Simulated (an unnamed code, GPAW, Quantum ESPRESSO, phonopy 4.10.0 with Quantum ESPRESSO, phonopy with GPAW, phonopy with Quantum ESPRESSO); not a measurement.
# BaHfTe3 (Pm-3m): converging finite-displacement phonons

Aim: how the phonons of BaHfTe3 (Pm-3m) from displaced cells move with one setting.

Program: Quantum ESPRESSO 7.5. Level of theory: DFT LDA, scalar-relativistic, plane waves, JTH PAW pseudopotentials (first level). Results are calculated unless marked as measured.

The structure was built from a prototype and need not be the compound's stable phase.

## Step 1: The structure

Symmetry: Pm-3m, No. 221, cubic system. Conventional cell: a = 5.665 Å, b = 5.665 Å, c = 5.665 Å, α = 90.00°, β = 90.00°, γ = 90.00°. Nearest to Ba lie 12 Te at 4.01 Å. Nearest to Hf lie 6 Te at 2.83 Å. Nearest to Te lie 2 Hf at 2.83 Å and 4 Ba at 4.01 Å. Farther neighbours and most contacts between anions are not listed.

## Step 2: A probe with smearing

A cheap run with smearing and empty bands tells whether the crystal has a gap, which sets the smearing width and the k meshes later on.

This step: DFT LDA, scalar-relativistic, plane waves, PAW; PAW set soft_1 (unnamed code).

input.yaml reads:

```yaml
crystal:
  lattice:
    - [5.6648, 0.0, 0.0]
    - [0.0, 5.6648, 0.0]
    - [0.0, 0.0, 5.6648]
  atoms:
    - { symbol: Ba, position: [0.0, 0.0, 0.0] }
    - { symbol: Hf, position: [0.5, 0.5, 0.5] }
    - { symbol: Te, position: [0.5, 0.5, 0.0] }
    - { symbol: Te, position: [0.5, 0.0, 0.5] }
    - { symbol: Te, position: [0.0, 0.5, 0.5] }
kpoints:
  mp_grid: { grid: [4, 4, 4] }
hamiltonian:
  xc: lda
  pseudopotentials: { kind: paw, paw: { folder: soft_1 }, xc_functional: pbe }
scf:
  occupations: { method: gaussian, width: 0.1 }
output:
  forces: true
  stress: true
  eigenvalues: true
```

On the command line:

```sh
$ dft run input.yaml --threads 4 --pin off --max-ram 9216MiB --backend cpu --events-out ev --progress --plain --runs-dir out
```

Numbers of over 12 decimals in the logs are rounded to 6 here.

What it wrote:

```text
Engine: dft, aarch64-unknown-linux-gnu
Pseudopotentials: kind: paw
Pseudopotential: Ba, paw, valence charge 10, recommended cutoff 420 eV (normal), soft_1/Ba.paw
Pseudopotential: Hf, paw, valence charge 26, recommended cutoff 420 eV (normal), soft_1/Hf.paw
Pseudopotential: Te, paw, valence charge 16, recommended cutoff 420 eV (normal), soft_1/Te.paw
Functional definition: SPW92
  exchange = slater_x
  correlation = pw_c
Crystal: 5 atoms, lattice volume = 181.783 Å³
Basis set: ecut = 420 eV, 3575 PW (Γ)
Bands: 51, of which v1, the nominal top of the filled ones, is band 42 counted from 1 (41 counted from 0)
Symmetry: 48 space group operations
Space group: Pm-3m (ITA 221), of the structure as read, at distance tolerance 5.7e-5 Å
k-points: 10 of 64
Non-local potential: Ba, projectors of the file, l = 0: 3, l = 1: 2, l = 2: 2, l = 3: 2
Non-local potential: Hf, projectors of the file, l = 0: 3, l = 1: 2, l = 2: 2, l = 3: 3
[...]
--- Forces (eV/Å), atoms counted from 1 ---
  atom   1  Ba    -0.00000000     0.00000000    -0.00000000
  atom   2  Hf     0.00000000    -0.00000000     0.00000000
  atom   3  Te     0.00000000    -0.00000000     0.00000000
  atom   4  Te     0.00000000    -0.00000000     0.00000000
  atom   5  Te     0.00000000    -0.00000000     0.00000000
  max |Σ_I F_I| component: 2.34e-28 eV/Å
--- Stress (GPa, compression-positive) ---
       -4.059302       0.000000       0.000000
        0.000000      -4.059302       0.000000
        0.000000       0.000000      -4.059302
  P = ⅓ Tr σ = -4.0593 GPa (-40.593 kbar)
--- Band table (eV; the first three rows and the last of 10) ---
  k-point 0: bands = [... 38 lower, 7.4696, 8.3361, 8.3361, 8.3361, 8.6045, 8.6045, 8.6045, 9.6534, ... 5 higher]
  k-point 1: bands = [... 38 lower, 6.9527, 7.0336, 8.0028, 8.0028, 8.6738, 9.8380, 9.8380, 10.2091, ... 5 higher]
  k-point 2: bands = [... 38 lower, 6.2122, 6.7187, 7.8809, 7.8809, 8.7512, 10.4854, 10.6238, 10.7136, ... 5 higher]
  k-point 9: bands = [... 38 lower, 5.3777, 8.8046, 8.8046, 8.8046, 10.3507, 10.8336, 10.8336, 10.8336, ... 5 higher]
[key lines of the parts left out:]
SCF converged after 9 iterations
Free energy (F): -41743.978425 eV
Fermi energy:    8.700851 eV
```

Run time: 2.2 s. Hardware: 4 threads of Arm Neoverse V1, shared host; peak memory 0.54 GiB; 8 s of CPU time.

Numbers from this step:

```yaml
pressure: -4.059 GPa
volume_per_atom: 36.36 Å³
gap_on_the_k_mesh: 0 eV
```

No gap opens on this mesh, so smearing is kept; the start stands at -4.1 GPa.

## Step 3: The level's own cell, Quantum ESPRESSO LDA

A level has its own equilibrium cell, which is sought here; levels that aren't relaxed below take the first one's cell. Plane waves with JTH PAW potentials: the basis doesn't move with the atoms and converges with the cutoff.

This step: DFT LDA, scalar-relativistic, plane waves, JTH PAW pseudopotentials (Quantum ESPRESSO 7.5).

relax.py reads:

```python
import os
import numpy as np
from ase.io import read, write
from ase.calculators.espresso import Espresso, EspressoProfile
from ase.constraints import FixSymmetry
from ase.optimize import BFGS
from ase.filters import FrechetCellFilter

def calculator(label):
    return Espresso(profile=EspressoProfile(command='mpirun -n 4 pw.x -nk 4', pseudo_dir=os.path.abspath('pseudo')), directory=label,
                    pseudopotentials={'Ba': 'Ba.upf', 'Hf': 'Hf.upf', 'Te': 'Te.upf'}, kpts=(6, 6, 6),
                    input_data=dict(ecutwfc=54.0, ecutrho=270.0, occupations='smearing', smearing='fd', degauss=0.00735, conv_thr=1e-10,
                                    mixing_beta=0.7, electron_maxstep=200, tprnfor=True, tstress=True))

atoms = read('POSCAR')
atoms.set_constraint(FixSymmetry(atoms, symprec=1e-3))
atoms.calc = calculator('relax')
opt = BFGS(FrechetCellFilter(atoms), trajectory='relax.traj')
if not opt.run(fmax=0.002, steps=80):
    raise RuntimeError('relaxation not converged')
print('cell', atoms.cell.cellpar().round(4), 'volume per atom', round(atoms.get_volume() / len(atoms), 4))
```

POSCAR reads:

```
Ba Hf Te
 1.0000000000000000
     5.6647999999999996    0.0000000000000000    0.0000000000000000
     0.0000000000000000    5.6647999999999996    0.0000000000000000
     0.0000000000000000    0.0000000000000000    5.6647999999999996
 Ba  Hf  Te 
   1   1   3
Direct
  0.0000000000000000  0.0000000000000000  0.0000000000000000
  0.5000000000000000  0.5000000000000000  0.5000000000000000
  0.5000000000000000  0.5000000000000000  0.0000000000000000
  0.5000000000000000  0.0000000000000000  0.5000000000000000
  0.0000000000000000  0.5000000000000000  0.5000000000000000
```

On the command line:

```sh
$ python relax.py
```

What it wrote:

```text
[clock times left out]
Step          Energy          fmax
BFGS:    0   -29333.394453        0.876321
BFGS:    1   -29333.425975        0.804495
BFGS:    2   -29333.581164        0.094389
BFGS:    3   -29333.583098        0.008604
BFGS:    4   -29333.583111        0.000123
cell [ 5.5092  5.5092  5.5092 90.     90.     90.    ] volume per atom 33.4426
```

The steps of the relaxation:

| step | energy less that of the first step (eV) | volume (Å³) |
| --- | --- | --- |
| 1 | 0.0000 | 181.78 |
| 2 | -0.0315 | 180.42 |
| 3 | -0.1867 | 165.86 |
| 4 | -0.1886 | 167.34 |
| 5 | -0.1887 | 167.21 |

| conventional cell, symmetrised | before | after | change |
| --- | --- | --- | --- |
| a (Å) | 5.665 | 5.509 | -2.7 % |
| b (Å) | 5.665 | 5.509 | -2.7 % |
| c (Å) | 5.665 | 5.509 | -2.7 % |
| volume (Å³/atom) | 36.36 | 33.44 | -8.0 % |

Final coordinates:

```xyz
5
Lattice="5.5092 0.0000 0.0000 0.0000 5.5092 0.0000 0.0000 0.0000 5.5092" Properties=species:S:1:pos:R:3 pbc="T T T"
Ba    0.0000    0.0000    0.0000
Hf    2.7546    2.7546    2.7546
Te    2.7546    2.7546    0.0000
Te    2.7546    0.0000    2.7546
Te    0.0000    2.7546    2.7546
```

Worked out from the results:

| Property | Result |
| --- | --- |
| volume per atom | 33.44 Å³ |

The cutoff is raised for this step, since the stress converges more slowly than the forces and a low one would shrink the cell.

## Step 4: Forces on displaced atoms, Quantum ESPRESSO LDA (own cell)

At the zone centre all cells move alike, so single atoms of the unit cell are moved, by 0.02 Å along the few directions that symmetry leaves unlike. A plane-wave run of another program serves as the yardstick of the series.

forces.py reads:

```python
import os
import numpy as np
from ase.io import read, write
from ase.calculators.espresso import Espresso, EspressoProfile
from glob import glob

def calculator(label):
    return Espresso(profile=EspressoProfile(command='mpirun -n 4 pw.x -nk 4', pseudo_dir=os.path.abspath('pseudo')), directory=label,
                    pseudopotentials={'Ba': 'Ba.upf', 'Hf': 'Hf.upf', 'Te': 'Te.upf'}, kpts=(6, 6, 6),
                    input_data=dict(ecutwfc=40.0, ecutrho=200.0, occupations='smearing', smearing='fd', degauss=0.00735, conv_thr=1e-10,
                                    mixing_beta=0.7, electron_maxstep=200, tprnfor=True, tstress=False))

forces = []
for name in sorted(glob('POSCAR-*')):
    atoms = read(name, format='vasp')
    atoms.calc = calculator(name.replace('POSCAR', 'disp'))
    forces.append(atoms.get_forces())
    print(name, 'energy', round(atoms.get_potential_energy(), 6), 'eV  largest force', round(float(abs(forces[-1]).max()), 5), 'eV/A', flush=True)
np.save('forces.npy', np.array(forces))
```

POSCAR reads:

```
Ba Hf Te
 1.0000000000000000
     5.5092194000000010    0.0000000000000000    0.0000000000000000
     0.0000000000000000    5.5092194000000010    0.0000000000000000
     0.0000000000000000    0.0000000000000000    5.5092194000000010
 Ba  Hf  Te 
   1   1   3
Direct
  0.0000000000000000  0.0000000000000000  0.0000000000000000
  0.5000000000000000  0.5000000000000000  0.5000000000000000
  0.5000000000000000  0.5000000000000000  0.0000000000000000
  0.5000000000000000  0.0000000000000000  0.5000000000000000
  0.0000000000000000  0.5000000000000000  0.5000000000000000
```

displace.py reads:

```python
import phonopy
from phonopy.interface.calculator import read_crystal_structure, write_supercells_with_displacements

cell, info = read_crystal_structure('POSCAR', interface_mode='vasp')
ph = phonopy.Phonopy(cell, supercell_matrix=[1, 1, 1], primitive_matrix='P')
ph.generate_displacements(distance=0.02)
write_supercells_with_displacements('vasp', ph.supercell, ph.supercells_with_displacements)
ph.save('phonopy_disp.yaml')
print(len(ph.supercells_with_displacements), 'displaced supercells of', len(ph.supercell), 'atoms')
```

On the command line:

```sh
$ python displace.py
$ python forces.py
```

What it wrote:

```text
POSCAR-001 energy -29333.566078 eV  largest force 0.00494 eV/A
POSCAR-002 energy -29333.564767 eV  largest force 0.17314 eV/A
POSCAR-003 energy -29333.564719 eV  largest force 0.17937 eV/A
```

The largest force components lie between 0.0049 and 0.18 eV/Å; forces this small want a tight SCF. The forces are taken at 40 Ry, well under the cutoff of the relaxation, so they carry a larger basis error.

## Step 5: Force constants by phonopy, Quantum ESPRESSO LDA (own cell)

Forces over shifts give the constants, symmetry fills in the rest, and the drift of the forces is removed so that the acoustic modes vanish at Γ.

phonons.py reads:

```python
import numpy as np
import phonopy

ph = phonopy.load('phonopy_disp.yaml', produce_fc=False, is_nac=False)
f = np.load('forces.npy')
ph.forces = f - f.mean(axis=1, keepdims=True)
ph.produce_force_constants()
ph.symmetrize_force_constants()
ph.run_qpoints([[0, 0, 0]])
print('THz', np.round(ph.qpoints.frequencies[0], 3))
ph.set_irreps([0, 0, 0], degeneracy_tolerance=0.05)
ph.show_irreps()
```

On the command line:

```sh
$ python phonons.py
```

What it wrote:

```text
THz [-0.745 -0.745 -0.745 -0.265 -0.265 -0.265 -0.    -0.    -0.     1.042
  1.042  1.042  5.798  5.798  5.798]

-------------------------------
  Irreducible representations
-------------------------------
q-point: [0. 0. 0.]
Point group: m-3m
Point group at q-point: m-3m

Original rotation matrices:

     1         2         3         4         5         6
 --------  --------  --------  --------  --------  --------
  1  0  0  -1  0  0   0 -1  0   0  1  0  -1  0  0   1  0  0
  0  1  0   0 -1  0   1  0  0  -1  0  0   0 -1  0   0  1  0
  0  0  1   0  0 -1   0  0  1   0  0 -1   0  0  1   0  0 -1

     7         8         9        10        11        12
 --------  --------  --------  --------  --------  --------
  0  1  0   0 -1  0   1  0  0  -1  0  0   0 -1  0   0  1  0
 -1  0  0   1  0  0   0 -1  0   0  1  0  -1  0  0   1  0  0
  0  0  1   0  0 -1   0  0 -1   0  0  1   0  0 -1   0  0  1

    13        14        15        16        17        18
 --------  --------  --------  --------  --------  --------
 -1  0  0   1  0  0   0  1  0   0 -1  0   0  0  1   0  0 -1
  0  1  0   0 -1  0   1  0  0  -1  0  0   1  0  0  -1  0  0
  0  0 -1   0  0  1   0  0 -1   0  0  1   0  1  0   0 -1  0

    19        20        21        22        23        24
 --------  --------  --------  --------  --------  --------
  0  0  1   0  0 -1   0  0  1   0  0 -1   0  0  1   0  0 -1
  0 -1  0   0  1  0  -1  0  0   1  0  0   0  1  0   0 -1  0
  1  0  0  -1  0  0   0 -1  0   0  1  0  -1  0  0   1  0  0

    25        26        27        28        29        30
 --------  --------  --------  --------  --------  --------
  0  0 -1   0  0  1   0  0 -1   0  0  1   0  0 -1   0  0  1
  1  0  0  -1  0  0   0 -1  0   0  1  0  -1  0  0   1  0  0
  0 -1  0   0  1  0  -1  0  0   1  0  0   0  1  0   0 -1  0

    31        32        33        34        35        36
 --------  --------  --------  --------  --------  --------
  0  0 -1   0  0  1   0  1  0   0 -1  0   1  0  0  -1  0  0
[...]
37        38        39        40        41        42
 --------  --------  --------  --------  --------  --------
[...]
43        44        45        46        47        48
 --------  --------  --------  --------  --------  --------
[...]
Transformation matrix:

 1.000  0.000  0.000
 0.000  1.000  0.000
 0.000  0.000  1.000

Rotation matrices after transformation matrix:

     E         i        C4        S4       C4^2       sgh
 --------  --------  --------  --------  --------  --------
[...]
C4        S4       C4^2       sgh       C2        sgd
 --------  --------  --------  --------  --------  --------
[...]
C4^2       sgh       C2        sgd       C3        S6
 --------  --------  --------  --------  --------  --------
[...]
C2        sgd       C3        S6        C4        S4
 --------  --------  --------  --------  --------  --------
[...]
C3        S6        C2        sgd       C3        S6
 --------  --------  --------  --------  --------  --------
[...]
C4        S4        C3        S6        C4        S4
 --------  --------  --------  --------  --------  --------
[...]
0  1  0   0 -1  0   0  0  1   0  0 -1   0  0  1   0  0 -1
  1  0  0  -1  0  0   1  0  0  -1  0  0   0 -1  0   0  1  0

    C3        S6        C2        sgd       C3        S6
 --------  --------  --------  --------  --------  --------
  0 -1  0   0  1  0  -1  0  0   1  0  0   0 -1  0   0  1  0
  0  0  1   0  0 -1   0  0  1   0  0 -1   0  0 -1   0  0  1
 -1  0  0   1  0  0   0  1  0   0 -1  0   1  0  0  -1  0  0

    C2        sgd       C3        S6        C4        S4
 --------  --------  --------  --------  --------  --------
 -1  0  0   1  0  0   0  1  0   0 -1  0   1  0  0  -1  0  0
  0  0 -1   0  0  1   0  0 -1   0  0  1   0  0 -1   0  0  1
  0 -1  0   0  1  0  -1  0  0   1  0  0   0  1  0   0 -1  0

Character table:

  1 (  -0.745): T1u
    ( 3,   0.0) ( 3, 180.0) ( 1,   0.0) ( 1, 180.0) ( 1, 180.0) ( 1,   0.0)
    ( 1,   0.0) ( 1, 180.0) ( 1, 180.0) ( 1,   0.0) ( 1, 180.0) ( 1,   0.0)
    ( 1, 180.0) ( 1,   0.0) ( 1, 180.0) ( 1,   0.0) ( 0,   0.0) ( 0,   0.0)
    ( 1, 180.0) ( 1,   0.0) ( 0,   0.0) ( 0,   0.0) ( 1,   0.0) ( 1, 180.0)
    ( 0,   0.0) ( 0,   0.0) ( 1, 180.0) ( 1,   0.0) ( 0,   0.0) ( 0,   0.0)
    ( 1,   0.0) ( 1, 180.0) ( 0,   0.0) ( 0,   0.0) ( 1,   0.0) ( 1, 180.0)
    ( 0,   0.0) ( 0,   0.0) ( 1, 180.0) ( 1,   0.0) ( 0,   0.0) ( 0,   0.0)
    ( 1, 180.0) ( 1,   0.0) ( 0,   0.0) ( 0,   0.0) ( 1,   0.0) ( 1, 180.0)

  4 (  -0.265): T2u
    ( 3,   0.0) ( 3, 180.0) ( 1, 180.0) ( 1,   0.0) ( 1, 180.0) ( 1,   0.0)
    ( 1, 180.0) ( 1,   0.0) ( 1, 180.0) ( 1,   0.0) ( 1,   0.0) ( 1, 180.0)
    ( 1, 180.0) ( 1,   0.0) ( 1,   0.0) ( 1, 180.0) ( 0,   0.0) ( 0,   0.0)
    ( 1,   0.0) ( 1, 180.0) ( 0,   0.0) ( 0,   0.0) ( 1, 180.0) ( 1,   0.0)
    ( 0,   0.0) ( 0,   0.0) ( 1,   0.0) ( 1, 180.0) ( 0,   0.0) ( 0,   0.0)
    ( 1, 180.0) ( 1,   0.0) ( 0,   0.0) ( 0,   0.0) ( 1, 180.0) ( 1,   0.0)
    ( 0,   0.0) ( 0,   0.0) ( 1,   0.0) ( 1, 180.0) ( 0,   0.0) ( 0,   0.0)
    ( 1,   0.0) ( 1, 180.0) ( 0,   0.0) ( 0,   0.0) ( 1, 180.0) ( 1,   0.0)

  7 (  -0.000): T1u
[...]
10 (   1.042): T1u
[...]
13 (   5.798): T1u
    ( 3,   0.0) ( 3, 180.0) ( 1,   0.0) ( 1, 180.0) ( 1, 180.0) ( 1,   0.0)
    ( 1,   0.0) ( 1, 180.0) ( 1, 180.0) ( 1,   0.0) ( 1, 180.0) ( 1,   0.0)
    ( 1, 180.0) ( 1,   0.0) ( 1, 180.0) ( 1,   0.0) ( 0,   0.0) ( 0,   0.0)
    ( 1, 180.0) ( 1,   0.0) ( 0,   0.0) ( 0,   0.0) ( 1,   0.0) ( 1, 180.0)
    ( 0,   0.0) ( 0,   0.0) ( 1, 180.0) ( 1,   0.0) ( 0,   0.0) ( 0,   0.0)
    ( 1,   0.0) ( 1, 180.0) ( 0,   0.0) ( 0,   0.0) ( 1,   0.0) ( 1, 180.0)
    ( 0,   0.0) ( 0,   0.0) ( 1, 180.0) ( 1,   0.0) ( 0,   0.0) ( 0,   0.0)
    ( 1, 180.0) ( 1,   0.0) ( 0,   0.0) ( 0,   0.0) ( 1,   0.0) ( 1, 180.0)
```

Numbers from this step:

- highest optical zone-centre mode (no LO-TO term): 193.4 cm⁻¹
- lowest optical zone-centre mode: -24.86 cm⁻¹

No LO-TO term; unit eigenvectors of the mass-weighted matrix. The modes at Γ (shares of kinetic energy by element, %) (negative means imaginary):

| mode | frequency (cm⁻¹) | symmetry | Ba % | Hf % | Te % |
| --- | --- | --- | --- | --- | --- |
| 1 | -24.9 | T1u | 80 | 8 | 11 |
| 2 | -24.9 | T1u | 80 | 8 | 11 |
| 3 | -24.9 | T1u | 80 | 8 | 11 |
| 4 | -8.8 | T2u | 0 | 0 | 100 |
| 5 | -8.8 | T2u | 0 | 0 | 100 |
| 6 | -8.8 | T2u | 0 | 0 | 100 |
| 7 | 0.0 | T1u | 20 | 26 | 55 |
| 8 | 0.0 | T1u | 20 | 26 | 55 |
| 9 | 0.0 | T1u | 20 | 26 | 55 |
| 10 | 34.8 | T1u | 0 | 41 | 58 |
| 11 | 34.8 | T1u | 0 | 41 | 58 |
| 12 | 34.8 | T1u | 0 | 41 | 58 |
| 13 | 193.4 | T1u | 0 | 24 | 75 |
| 14 | 193.4 | T1u | 0 | 24 | 75 |
| 15 | 193.4 | T1u | 0 | 24 | 75 |

Displacements in mode 2 (-24.9 cm⁻¹), the largest set to 1:
```
Ba1  0.13  1.00  0.17
Hf2 -0.04 -0.29 -0.05
Te3 -0.03 -0.21 -0.04
Te4 -0.03 -0.25 -0.04
Te5 -0.03 -0.21 -0.04
```

Displacements in mode 15 (193.4 cm⁻¹), the largest set to 1:
```
Ba1  0.00 -0.01 -0.01
Hf2  0.00 -0.49 -0.40
Te3  0.00 -0.15  0.82
Te4  0.00  1.00 -0.12
Te5  0.00 -0.15 -0.12
```

The lowest optical mode at Γ is imaginary, 25i cm⁻¹.

## Step 6: Forces on displaced atoms, k mesh 11×11×11

Forces are sums over the zone, so the k mesh is scanned at a fixed cell. Plane waves don't move with the atoms and converge with the cutoff; the PAW setups add fixed atomic parts.

This step: DFT LDA, scalar-relativistic, plane waves, GPAW PAW setups (GPAW 26.7.0).

forces.py reads:

```python
import os
import numpy as np
from ase.io import read, write
from gpaw import GPAW, PW, FermiDirac
from glob import glob
from ase.parallel import parprint, world

def calculator(label):
    return GPAW(mode=PW(500), xc='LDA', kpts={'size': (11, 11, 11), 'gamma': True}, occupations=FermiDirac(0.1),
                convergence={'forces': 1e-4, 'density': 1e-7}, maxiter=200, txt=label + '.txt')

forces = []
for name in sorted(glob('POSCAR-*')):
    atoms = read(name, format='vasp')
    atoms.calc = calculator(name.replace('POSCAR', 'disp'))
    forces.append(atoms.get_forces())
    parprint(name, 'energy', round(atoms.get_potential_energy(), 6), 'eV  largest force', round(float(abs(forces[-1]).max()), 5), 'eV/A', flush=True)
if world.rank == 0:
    np.save('forces.npy', np.array(forces))
```

POSCAR is that of step 4.

displace.py is that of step 4.

On the command line:

```sh
$ python displace.py
$ mpirun -n 4 gpaw python forces.py
```

What it wrote:

```text
POSCAR-001 energy -27.350219 eV  largest force 0.00531 eV/A
POSCAR-002 energy -27.349177 eV  largest force 0.15798 eV/A
POSCAR-003 energy -27.348936 eV  largest force 0.17143 eV/A
```

The largest force components lie between 0.0053 and 0.17 eV/Å.

(Part 1 of 3 ends here.)

[Host names and launcher messages were left out of these logs when they were recorded.]

[Logs are printed without paths, hosts, clocks, repeated set-up lines and the standing remarks that a program may print on its own settings, such as how far it seeks lower states.]

[Hosts, paths, dates, database ids (printed as entryN), source tags and the programs' standing remarks are cut or masked in the printed files.]
